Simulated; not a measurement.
**Screened interactions in Tl2ReF6 (started from the K2PtCl6 type) (Fm-3m)**

Wanted: the parameters of a Hubbard-Kanamori model for Tl2ReF6 (started from the K2PtCl6 type) (Fm-3m).

Main program and level: unnamed code; non-magnetic LDA, then constrained RPA, plane waves, PAW.

The structure was built from a prototype and need not be the compound's stable phase.

**1. The structure**

It takes space group Fm-3m (No. 225, cubic). Conventional cell: a = 8.300 Å, b = 8.300 Å, c = 8.300 Å, α = 90.00°, β = 90.00°, γ = 90.00°. Nearest to Tl lie 12 F at 2.94 Å. Nearest to Re lie 6 F at 1.94 Å. Nearest to F lie 1 Re at 1.94 Å. Farther neighbours and most contacts between anions are not listed.

The structure was relaxed with LDA. The structure type comes from a generator and need not be one that this composition takes. The structure was generated from a model, not taken from a measurement. The runs that relaxed it are not among those shown. The program's search for lower electronic states was switched off, so nothing shows that the state found is the lowest. Spin-orbit coupling is left out unless a step names it. The default PAW set here is soft_2. Its files were made with PBE.

**2. LDA bands and orbital weights**

This step: DFT, LDA, plane waves, PAW.

Input file input.yaml:

```yaml
crystal:
  lattice:
    - [0.0, 4.14975652, 4.14975652]
    - [4.14975652, 0.0, 4.14975652]
    - [4.14975652, 4.14975652, 0.0]
  atoms:
    - { symbol: Tl, position: [0.25, 0.25, 0.25] }
    - { symbol: Tl, position: [0.75, 0.75, 0.75] }
    - { symbol: Re, position: [0.0, 0.0, 0.0] }
    - { symbol: F, position: [0.2335639563, 0.2335639563, 0.7664360437] }
    - { symbol: F, position: [0.7664360437, 0.7664360437, 0.2335639563] }
    - { symbol: F, position: [0.2335639563, 0.7664360437, 0.2335639563] }
    - { symbol: F, position: [0.7664360437, 0.2335639563, 0.7664360437] }
    - { symbol: F, position: [0.7664360437, 0.2335639563, 0.2335639563] }
    - { symbol: F, position: [0.2335639563, 0.7664360437, 0.7664360437] }
kpoints:
  mp_grid: { grid: [8, 8, 8] }
  band_path:
    path:
      - [[0.0, 0.0, 0.0], [0.5, 0.0, 0.5], [0.625, 0.25, 0.625]]
      - [[0.375, 0.375, 0.75], [0.0, 0.0, 0.0], [0.5, 0.5, 0.5], [0.5, 0.25, 0.75], [0.5, 0.0, 0.5]]
    npoints: 10
hamiltonian:
  xc: lda
scf:
  occupations: { method: gaussian, width: 0.08 }
  n_extra_bands: 19
  max_iter: 150
  lower_state_search: "off"
output:
  eigenvalues: true
  forces: true
  stress: true
  fatbands: true
  write_density: true
  write_potential: true
  elf: true
  volumetric_format: npy
```

The run is started by

```sh
> dft run input.yaml --threads 4 --pin off --max-ram 14745MiB --backend cpu --events-out ev --progress --plain --runs-dir out
```

Numbers of over 12 decimals in the logs are rounded to 6 here.

What it wrote:

```text
scf.n_extra_bands = 19 over 42 filled bands (N_el = 83.0): the run solves 61 bands
Engine: dft, aarch64-unknown-linux-gnu
Pseudopotentials: kind: paw
Pseudopotential: Tl, paw, valence charge 13, recommended cutoff 420 eV (normal), Tl.paw
Pseudopotential: Re, paw, valence charge 15, recommended cutoff 420 eV (normal), Re.paw
Pseudopotential: F, paw, valence charge 7, recommended cutoff 420 eV (normal), F.paw
Functional definition: SPW92
  exchange = slater_x
  correlation = pw_c
Crystal: 9 atoms, lattice volume = 142.922 Å³
Basis set: ecut = 420 eV, 2741 PW (Γ)
Bands: 61, of which v1, the nominal top of the filled ones, is band 42 counted from 1 (41 counted from 0)
Symmetry: 48 space group operations
Space group: Fm-3m (ITA 225), of the structure as read, at distance tolerance 5.2e-5 Å
k-points: 29 of 512
Non-local potential: Tl, projectors of the file, l = 0: 2, l = 1: 2, l = 2: 2, l = 3: 1
Non-local potential: Re, projectors of the file, l = 0: 3, l = 1: 2, l = 2: 2, l = 3: 1
Non-local potential: F, projectors of the file, l = 0: 2, l = 1: 2, l = 2: 1
PAW form: soft (Blöchl's): semilocal exchange-correlation on the pseudo side does not see the compensation charge
PAW frozen core: Tl, regenerated for the run's functional, and the local potential with it (the file was generated under x = pbe(κ = 0.804, μ = 0.219515), c = pbe(β = 0.066725))
PAW frozen core: Re, regenerated for the run's functional, and the local potential with it (the file was generated under x = pbe(κ = 0.804, μ = 0.219515), c = pbe(β = 0.066725))
PAW frozen core: F, regenerated for the run's functional, and the local potential with it (the file was generated under x = pbe(κ = 0.804, μ = 0.219515), c = pbe(β = 0.066725))
PAW one-centre angular grid: Tl, 590 points (default); XC on 64 Gauss nodes
PAW one-centre angular grid: Re, 590 points (default); XC on 64 Gauss nodes
PAW one-centre angular grid: F, 110 points (default); XC on 64 Gauss nodes
Initial density: superposition of atomic densities (neutral atoms: chi_scale 0, normalization atom), corrected by the library's trained network
Initial wavefunctions: pseudopotential atomic-orbital guess
Functional: x = slater, c = lda
SCF iter   1: F=—  HF=-37662.680643 eV  |F-HF|=—  |Δ(HF+E_count)|=         —  Δρ=2.09e-2  dr2=5.41e-1  ethr=1.77e-3  ⟨swp⟩=5.6  Hψ=6927  notcnv=0  defer=156
preconditioner: auto → LDOS  [metal: Δε(μ)=0.007 eV  Ē_g=17.256 eV  σ=0.080 eV  W_gap=0.05  n_scr=26 (ndim 8)  ℏωp=26.9 eV  f_vac=0.068  D(μ)=27.21/eV (n_scr^D=530)  β→1.0]
SCF iter   2: F=—  HF=-37662.607642 eV  |F-HF|=—  |Δ(HF+E_count)|=   7.30e-2  Δρ=1.14e-2  dr2=2.32e-1  ethr=6.52e-4  ⟨swp⟩=3.0  Hψ=3391  notcnv=0  defer=289
SCF iter   3: F=—  HF=-37662.598638 eV  |F-HF|=—  |Δ(HF+E_count)|=   9.00e-3  Δρ=1.04e-2  dr2=2.03e-1  ethr=2.80e-4  ⟨swp⟩=2.0  Hψ=2670  notcnv=0  defer=289
SCF iter   4: F=—  HF=-37662.585480 eV  |F-HF|=—  |Δ(HF+E_count)|=   1.32e-2  Δρ=7.75e-3  dr2=1.43e-1  ethr=2.44e-4  ⟨swp⟩=1.0  Hψ=1540  notcnv=0  defer=289
SCF iter   5: F=—  HF=-37662.573861 eV  |F-HF|=—  |Δ(HF+E_count)|=   1.16e-2  Δρ=5.45e-3  dr2=8.70e-2  ethr=1.72e-4  ⟨swp⟩=1.0  Hψ=1480  notcnv=0  defer=289
SCF iter   6: F=—  HF=-37662.553401 eV  |F-HF|=—  |Δ(HF+E_count)|=   2.05e-2  Δρ=2.34e-3  dr2=9.88e-3  ethr=1.05e-4  ⟨swp⟩=2.0  Hψ=2054  notcnv=0  defer=289
SCF iter   7: F=—  HF=-37662.551158 eV  |F-HF|=—  |Δ(HF+E_count)|=   2.24e-3  Δρ=1.59e-4  dr2=3.11e-5  ethr=1.19e-5  ⟨swp⟩=2.0  Hψ=2091  notcnv=0  defer=289
SCF iter   8: F=—  HF=-37662.551185 eV  |F-HF|=—  |Δ(HF+E_count)|=   2.70e-5  Δρ=4.52e-5  dr2=2.54e-6  ethr=3.75e-8  ⟨swp⟩=2.0  Hψ=2728  notcnv=0  defer=289
SCF iter   9: F=-37662.551184 eV  HF=-37662.551184 eV  |F-HF|=1.19e-8  |Δ(HF+E_count)|=   4.19e-7  Δρ=3.80e-6  dr2=2.05e-8  ethr=1.20e-10  ⟨swp⟩=14.8  Hψ=14201  notcnv=0
SCF 1 converged in 9 iterations: F = -37662.551184 eV  dr2 = 2.05e-8
  greatest PAW one-centre occupation: 0.999 electrons in one spin orbital (limit 2), on the Re atom at site 2 (counted from 0), in its partial waves of l = 0
NSCF: frozen V_eff on 62 k-points
SCF converged after 9 iterations
Free energy (F): -37662.551184 eV
Harris-Foulkes:  -37662.551184 eV  (|F-HF|=1.19e-8)
Internal energy: -37662.459452 eV  (E = F + TS)
E sigma→0 (E₀):  -37662.505318 eV
Entropy (-TS):   -0.091733 eV (-10.193 meV/atom)
Fermi energy:    7.880462 eV
--- Per-component energies (eV) ---
  E_band       = -546.105965
  E_kinetic    = 2429.655196
  E_local      = -7319.754056  (includes V_loc(G=0)·N_el)
  E_nonlocal   = 1155.163060
  E_hartree    = 2734.369634
  E_xc         = -1322.047940
  E_vxc        = -1190.008140  (∫ρ·V_xc dr)
  E_paw        = -29256.680943  (= ΣΔE_a)
  E_vpaw       = -1089.913760  (= ΣTr[D̂ρ^β])
  E_aug_tail   = 0.011982  (compensation charges beyond the density's cutoff)
  E_ewald      = -6083.891850
  E_core_change = 0.715465  (= ΣΔE_core)
  E_smearing   = -0.091733  (= −TS)
  E_closure    = -0.000000  (closes the sum)
  Σ components = -37662.551184   (vs F -37662.551184, Δ=0.00e0)
--- Forces (eV/Å), atoms counted from 1 ---
  atom   1  Tl     0.00000000    -0.00000000    -0.00000000
  atom   2  Tl     0.00000000     0.00000000     0.00000000
  atom   3  Re    -0.00000000     0.00000000    -0.00000000
  atom   4  F     -0.00000000     0.00000000     0.00674983
  atom   5  F      0.00000000    -0.00000000    -0.00674983
  atom   6  F     -0.00000000     0.00674983    -0.00000000
  atom   7  F      0.00000000    -0.00674983     0.00000000
  atom   8  F      0.00674983     0.00000000     0.00000000
  atom   9  F     -0.00674983    -0.00000000     0.00000000
  max |Σ_I F_I| component: 7.81e-18 eV/Å
--- Stress (GPa, compression-positive) ---
        0.065371      -0.000000      -0.000000
       -0.000000       0.065371       0.000000
        0.000000       0.000000       0.065371
  P = ⅓ Tr σ = 0.0654 GPa (0.654 kbar)
--- Band table (eV; the first three rows and the last of 29) ---
  k-point 0: bands = [... 38 lower, 2.7298, 3.1137, 7.7374, 7.7374, 7.7374, 11.6222, 11.6222, 11.6222, ... 15 higher]
  k-point 1: bands = [... 38 lower, 2.7125, 3.2552, 7.7468, 7.7610, 7.7610, 11.4068, 11.5897, 11.5897, ... 15 higher]
  k-point 2: bands = [... 38 lower, 3.1571, 3.6339, 7.7715, 7.8180, 7.8180, 10.9549, 11.5076, 11.5076, ... 15 higher]
  k-point 28: bands = [... 38 lower, 4.3781, 4.3781, 7.9108, 7.9108, 7.9904, 9.4493, 9.6688, 11.4735, ... 15 higher]
```

Elapsed: 11 s, on 4 threads of Arm Neoverse V1, shared host; peak memory 0.68 GiB; 43 s of CPU time.

This step gave:

```yaml
pressure: 0.06537 GPa
```

The electronic bands at the labelled points (eV, zero at the Fermi level):

```
    point  band 38  band 39  band 40  band 41  band 42  band 43  band 44  band 45
        Γ    -5.15    -5.15    -4.77    -0.14    -0.14    -0.14     3.74     3.74
  halfway    -5.13    -4.40    -4.19    -0.10    -0.03    -0.03     2.68     3.06
        X    -5.12    -3.68    -3.37    -0.05     0.11     0.11     0.98     2.51
  halfway    -5.14    -3.65    -3.39    -0.04     0.10     0.11     1.08     2.47
        U    -5.20    -3.63    -3.45    -0.02     0.07     0.09     1.36     2.41
jump to K    -5.20    -3.63    -3.45    -0.02     0.07     0.09     1.36     2.41
  halfway    -5.22    -4.38    -4.10    -0.07    -0.05    -0.03     2.81     3.32
        Γ    -5.15    -5.15    -4.77    -0.14    -0.14    -0.14     3.74     3.74
  halfway    -5.21    -4.72    -4.25    -0.11    -0.06    -0.06     3.07     3.63
        L    -5.30    -4.20    -3.62    -0.06     0.02     0.02     2.76     2.81
  halfway    -5.30    -3.83    -3.56    -0.01     0.02     0.06     2.10     2.24
        W    -5.29    -3.50    -3.50     0.03     0.03     0.11     1.57     1.79
  halfway    -5.16    -3.62    -3.40    -0.03     0.09     0.11     1.17     2.25
        X    -5.12    -3.68    -3.37    -0.05     0.11     0.11     0.98     2.51
```

Of the projections kept (Re 5d, F 2p), the largest for each band there; the rest of the weight can lie on other orbitals:

```
point    band 38    band 39    band 40     band 41     band 42     band 43     band 44    band 45
    Γ  F 2p 1.00  F 2p 1.00          -  Re 5d 0.78  Re 5d 0.78  Re 5d 0.78   F 2p 0.14  F 2p 0.14
    X  F 2p 0.99  F 2p 0.16  F 2p 0.45  Re 5d 0.73  Re 5d 0.74  Re 5d 0.74  Re 5d 0.05  F 2p 0.12
    U  F 2p 0.99  F 2p 0.27  F 2p 0.40  Re 5d 0.73  Re 5d 0.73  Re 5d 0.74   F 2p 0.05  F 2p 0.07
    K  F 2p 0.99  F 2p 0.27  F 2p 0.40  Re 5d 0.73  Re 5d 0.73  Re 5d 0.74   F 2p 0.05  F 2p 0.07
    Γ  F 2p 1.00  F 2p 1.00          -  Re 5d 0.78  Re 5d 0.78  Re 5d 0.78   F 2p 0.14  F 2p 0.14
    L  F 2p 1.00  F 2p 0.17  F 2p 0.42  Re 5d 0.71  Re 5d 0.76  Re 5d 0.76  Re 5d 0.03  F 2p 0.03
```

Valence density in the ac plane of the conventional cell at fractional y = 0.000, with atoms of Re and F within 0.2 Å of it. It is the smooth field of the valence electrons, not physical close to the nuclei.

Ten even steps from '0' (0 e/Å³) to '9' (12 e/Å³), each cell a mean:
```
53103740000000002751025
21000110000000000110012
00000000000000000000000
20000000000000000000001
72000000001220000000015
93000000003961000000017
31000000003751000000002
00000000001210000000000
00000000000000000000000
00000110001221001100000
00000473013552015620000
00001694114552027920000
00000241003431013310000
00000000000110000000000
00000000000100000000000
10000000001430000000000
62000000004971000000014
93000000002641000000017
41000000000100000000003
10000000000000000000000
10000000000000000000001
42001320000000001320013
54114961000000003972025
```
Columns run along a (8.3 Å), rows up along c (8.3 Å), edges of the conventional cell, whose origin can differ from the input's. Atoms in or near the plane, at fractional coordinates: Re at (0.00, 0.00), Re at (0.50, 0.50), F at (0.00, 0.23), F at (0.50, 0.73), F at (0.50, 0.27), F at (0.00, 0.77), F at (0.23, 0.00), F at (0.73, 0.50), F at (0.77, 0.00), F at (0.27, 0.50).

Electrostatic potential energy in the ac plane of the conventional cell at fractional y = 0.000, with atoms of Re and F within 0.2 Å of it. With pseudopotentials it is smooth inside the atoms' cores, unlike the true potential.

Values in eV, 12 rows by 16 columns, each cell a mean:
```
-48 -25  -2 -22 -16  10  13  13  13  13  12  -7 -24  -7 -13 -44
-12   3   9  11  11  12  13  12  12  13  13  12  11  10   6  -7
-36  -2  11  11  11  12  10 -16 -23   4  12  11  11  11   7 -30
-12   8  12  11  11  11   8 -25 -32   0  11  11  11  12  11  -6
 13  13  13  11   8   9   3 -12 -17  -1   8   8  10  12  13  13
 13  13  12 -14 -34 -14 -18 -49 -51 -32  -7 -32 -25   8  13  13
 13  13  12  -7 -24  -7 -13 -44 -48 -25  -2 -22 -16  10  13  13
 12  13  13  12  11  10   6  -7 -12   3   9  11  11  12  13  12
-23   4  12  11  11  11   7 -30 -36  -2  11  11  11  12  10 -16
-32   0  11  11  11  12  11  -6 -12   8  12  11  11  11   8 -25
-17  -1   8   8  10  12  13  13  13  13  13  11   8   9   3 -12
-51 -32  -7 -32 -25   8  13  13  13  13  12 -14 -34 -14 -18 -49
```
Columns run along a (8.3 Å; values clipped at the 3rd and 97th percentile), rows up along c (8.3 Å), edges of the conventional cell, whose origin can differ from the input's. Atoms in or near the plane, at fractional coordinates: Re at (0.00, 0.00), Re at (0.50, 0.50), F at (0.00, 0.23), F at (0.50, 0.73), F at (0.50, 0.27), F at (0.00, 0.77), F at (0.23, 0.00), F at (0.73, 0.50), F at (0.77, 0.00), F at (0.27, 0.50).

(Continued in part 2 of 2.)

[Paths, hosts, dates, memory and timing lines, banners, echoed tables and standing remarks are left out of the program output.]

[Logs are printed without paths, hosts, clocks, repeated set-up lines and the standing remarks that a program may print on its own settings, such as how far it seeks lower states.]

[Runs of the session that timed out or met a known fault of the program may be left out.]

[Hosts, paths, dates, database ids (printed as entryN), source tags and the programs' standing remarks are cut or masked in the printed files.]
